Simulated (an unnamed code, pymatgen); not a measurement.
**An unknown phase: cell and symmetry from its lines**

The list is the powder pattern of one crystalline phase, taken with X-rays of λ = 0.5 Å. Its formula is KAl3. Its calculated density is 2.32 g/cm³.

Calculated pattern (pymatgen): kinematic powder X-ray diffraction, neutral independent atoms without anomalous dispersion, Lorentz-polarisation factor of an unpolarised beam without monochromator, isotropic B of 0.47 Å² (K) and 0.36 Å² (Al). Listed are lines of intensity 1 or more between 2° and 25°.

```
2θ (°)   d (Å)      I
 5.616  5.1028    5.4
 8.429  3.4018   12.3
10.629  2.6990   27.6
10.996  2.6093    7.4
11.246  2.5514   18.1
12.030  2.3858  100.0
13.581  2.1144    8.4
14.071  2.0411    1.8
15.498  1.8541   16.1
16.904  1.7009    2.8
17.667  1.6280   11.4
18.464  1.5583   20.5
19.747  1.4579    1.5
20.010  1.4390    9.1
20.328  1.4167    5.0
21.352  1.3495    3.2
21.671  1.3299   14.1
22.095  1.3047   14.9
22.477  1.2828    3.6
22.992  1.2544    1.8
23.290  1.2386    2.6
24.194  1.1929    3.5
```

**Task.** Index the lines, give the cell and say what the absences tell of the space group.

The lines index on hexagonal axes, where 1/d² = 4(h² + hk + k²)/(3a²) + l²/c². Least squares over the listed lines gives 4/(3a²) = 0.137276 and 1/c² = 0.009601 Å⁻².

| 2θ (°) | 1/d² obs | hkl | 1/d² calc |
| --- | --- | --- | --- |
| 5.616 | 0.03840 | 002 | 0.03841 |
| 8.429 | 0.08641 | 003 | 0.08641 |
| 10.629 | 0.13726 | 100 | 0.13728 |
| 10.996 | 0.14688 | 101 | 0.14688 |
| 11.246 | 0.15361 | 004 | 0.15362 |
| 12.030 | 0.17569 | 102 | 0.17568 |
| 13.581 | 0.22369 | 103 | 0.22369 |
| 14.071 | 0.24004 | 005 | 0.24003 |
| 15.498 | 0.29088 | 104 | 0.29090 |
| 16.904 | 0.34565 | 006 | 0.34565 |
| 17.667 | 0.37731 | 105 | 0.37731 |
| 18.464 | 0.41182 | 110 | 0.41183 |
| 19.747 | 0.47045 | 007 | 0.47046 |
| 20.010 | 0.48294 | 106 | 0.48292 |
| 20.328 | 0.49825 | 113 | 0.49824 |
| 21.352 | 0.54911 | 200 | 0.54910 |
| 21.671 | 0.56544 | 114 | 0.56545 |
| 22.095 | 0.58751 | 202 | 0.58751 |
| 22.477 | 0.60774 | 107 | 0.60774 |
| 22.992 | 0.63552 | 203 | 0.63551 |
| 23.290 | 0.65188 | 115 | 0.65186 |
| 24.194 | 0.70270 | 204 | 0.70272 |

Cell: a = 3.1165 Å, c = 10.2055 Å; volume 85.8 Å³.

In the true structure no condition holds for general hkl: the lattice is primitive. The space group sets no further condition on zones or rows. Absences alone leave P3, P-3, P312, P321, P3m1, P31m, P-31m, P-3m1, P6, P-6, P6/m, P622, P6mm, P-6m2, P-62m and P6/mmm; intensities must choose among them.

Z = ρV/(1.6605 M) = 2.32 × 85.8/(1.6605 × 120.04) = 1.00, so Z = 1.

Structure used (KAl3, P-6m2 (no. 187)):

```csv
site,atom,x,y,z
1a,K,0,0,0
2i,Al,2/3,1/3,0.7079
1b,Al,0,0,1/2
```

The structure is made up (other elements in a known structure type) and was relaxed with DFT (r2SCAN) in that symmetry; it need not be stable.

Wall times of the underlying runs (KAl3), all on 4 threads of Arm Neoverse N1, shared host:

| program | run | level | atoms | k-mesh | cutoff | wall time |
| --- | --- | --- | --- | --- | --- | --- |
| pymatgen | X-ray powder pattern | – | – | – | – | 2 s |
| unnamed code | cell relaxation | r2SCAN | 4 | 9×9×3 | 500 eV | 34 s |

[Logs are printed without paths, hosts, clocks, repeated set-up lines and the standing remarks that a program may print on its own settings, such as how far it seeks lower states.]

[A formula made up here can match a known compound.]
